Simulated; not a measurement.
Void in SiC (68 atoms): cheaper and dearer calculations compared. The cell holds 68 atoms: 34 Si and 34 C. Cell: a = 9.228 Å, b = 9.228 Å, c = 10.096 Å, α = 90.0°, β = 90.0°, γ = 120.0°. It derives from SiC (wurtzite), repeated 3×3×2. wurtzite SiC (a = 3.076 A, c = 5.048 A), 3 x 3 x 2 conventional cells, the 2 Si, 2 C nearest the centre removed; not relaxed, displaced by a Gaussian of 0.02 A. Nearest the centre at fractional (0.525, 0.519, 0.507): C65 at 2.41 Å, C30 at 2.48 Å, Si59 at 2.62 Å, Si37 at 2.65 Å, C36 at 2.66 Å, Si43 at 2.74 Å, Si35 at 2.76 Å, C66 at 3.10 Å. The calculation used Kohn-Sham DFT, PBE, PAW (set soft_2), plane waves (and 6 further levels or steps), with cutoff 420 eV, 2×2×1 k-mesh, Fermi-Dirac occupations, smearing width 0.025 eV, collinear spin, threads 4, repeats 1×1×1, PAW set soft 2, starting moments on C and Si, summing to 4.8 μB in one of its runs. The free energy per atom is -443.3641 eV/atom. The density is 3.04 g/cm³. The pressure is 1.91 GPa. The r.m.s. force component is 0.6714 eV/Å. The spacing of highest filled and lowest empty level is 0.1849 eV and the wall time of the 10 DFT runs is 24 min. It took 10 runs, 24 min in all on 4 threads of Arm Neoverse V2, shared host (the runs of this entry). No finished run tests a higher cutoff or a denser k-mesh on its own, so convergence there is open, and in a cell without a clear gap sampling can be the largest error. Of the numerical variants, basis.ecutrho_ratio = 12 and scf.lower_state_search = "standard" (2.0e-4 %), support functions high (0.031 %) and support functions low (0.058 %) stay within 1 % of the reference; cutoff 300 eV (1.8 %) and Γ point alone (16 %) lie over 1 %. Among the changes of functional, dispersion, potentials or spin set against this reference, functional r2SCAN (500 eV) moves the forces most, by 83 meV/Å r.m.s. (12 %). The run is spin-polarised, with a total moment of 1.99 μB a cell (absolute 2.45). At 68 atoms the fastest of the runs at a preset level, support functions low, takes roughly 3.3 times the time of plane waves (whose run also made extra analyses, so the like-for-like ratio is larger), in 14 SCF cycles against 23. The geometry was built by rule, was displaced at random and isn't relaxed at this level: its force components are 0.67 eV/Å r.m.s.

[Hosts, paths, dates, database ids (printed as entryN), source tags and the programs' standing remarks are cut or masked in the printed files.]
